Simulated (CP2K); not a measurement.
Acetaldoxime has these distinct C atoms: C1 (bonded to C and 3 H) and C2 (bonded to C, N and H).

```xyz
9

C    -1.0515    0.2518    0.2427
C    -0.0231   -0.7821   -0.0902
N     1.2303   -0.6166   -0.3221
O     1.6043    0.7565   -0.2360
H    -0.6143    1.2533    0.2872
H    -1.8548    0.2451   -0.5094
H    -1.5219    0.0221    1.2107
H    -0.3249   -1.8317   -0.1540
H     2.5561    0.7015   -0.4289
```

Their partial C K spectra (CP2K XAS_TDP, all-electron GAPW, PBEh(45%), aug-cc-pVDZ, TDA, GW2X-corrected core level, no relativity) are given in random order, each times the number of alike atoms.

Gaussian full width 0.5 eV, oscillator strength per eV, alike atoms added, rows of zeros left out:

| E (eV) | curve 1 | curve 2 |
| --- | --- | --- |
| 287.25 | 0.005 | 0.000 |
| 287.50 | 0.047 | 0.000 |
| 287.75 | 0.105 | 0.000 |
| 288.00 | 0.060 | 0.000 |
| 288.25 | 0.009 | 0.000 |
| 290.00 | 0.000 | 0.002 |
| 290.25 | 0.000 | 0.008 |
| 290.50 | 0.000 | 0.008 |
| 290.75 | 0.002 | 0.008 |
| 291.00 | 0.012 | 0.036 |
| 291.25 | 0.020 | 0.062 |
| 291.50 | 0.009 | 0.032 |
| 291.75 | 0.003 | 0.009 |
| 292.00 | 0.008 | 0.011 |
| 292.25 | 0.008 | 0.018 |
| 292.50 | 0.004 | 0.011 |
| 292.75 | 0.007 | 0.005 |
| 293.00 | 0.008 | 0.012 |
| 293.25 | 0.005 | 0.050 |
| 293.50 | 0.011 | 0.087 |
| 293.75 | 0.025 | 0.070 |
| 294.00 | 0.030 | 0.033 |
| 294.25 | 0.021 | 0.015 |
| 294.50 | 0.006 | 0.007 |
| 294.75 | 0.002 | 0.003 |
| 295.00 | 0.002 | 0.007 |
| 295.25 | 0.003 | 0.009 |
| 295.50 | 0.004 | 0.006 |
| 295.75 | 0.007 | 0.003 |
| 296.00 | 0.007 | 0.002 |
| 296.25 | 0.007 | 0.005 |
| 296.50 | 0.006 | 0.007 |
| 296.75 | 0.009 | 0.007 |
| 297.00 | 0.013 | 0.005 |
| 297.25 | 0.019 | 0.002 |
| 297.50 | 0.023 | 0.001 |
| 297.75 | 0.023 | 0.004 |
| 298.00 | 0.013 | 0.011 |
| 298.25 | 0.008 | 0.016 |
| 298.50 | 0.008 | 0.010 |
| 298.75 | 0.003 | 0.010 |
| 299.00 | 0.002 | 0.015 |
| 299.25 | 0.009 | 0.032 |

Q: Which curve belongs to which atom?

Curve 1: C2 (bonded to C, N and H), leading line at 287.77 eV (f = 0.057 an atom), ionisation energy 293.32 eV, term value 5.55 eV. Curve 2: C1 (bonded to C and 3 H), leading line at 291.19 eV (f = 0.022 an atom), ionisation energy 292.52 eV, term value 1.33 eV. The leading line of an atom is its first one with 35 % of the strongest within 2.5 eV of its lowest line over the strength cut. A line lies at the core ionisation energy, which rises as an atom loses charge to its neighbours or to a π system, less the term value, which is large for a low π* or σ* orbital with weight on that atom.

The run (CP2K, core-level spectrum, PBEh(45%), all-electron, C2H5NO, 9 atoms, basis aug-cc-pVDZ) took 21 s on 2 threads of Arm Neoverse V1, shared host.

[Banner, clock and machine lines of the logs are left out without a mark of their own.]

[Logs are printed without paths, hosts, clocks, repeated set-up lines and the standing remarks that a program may print on its own settings, such as how far it seeks lower states.]

[Hosts, paths, dates, database ids (printed as entryN), source tags and the programs' standing remarks are cut or masked in the printed files.]
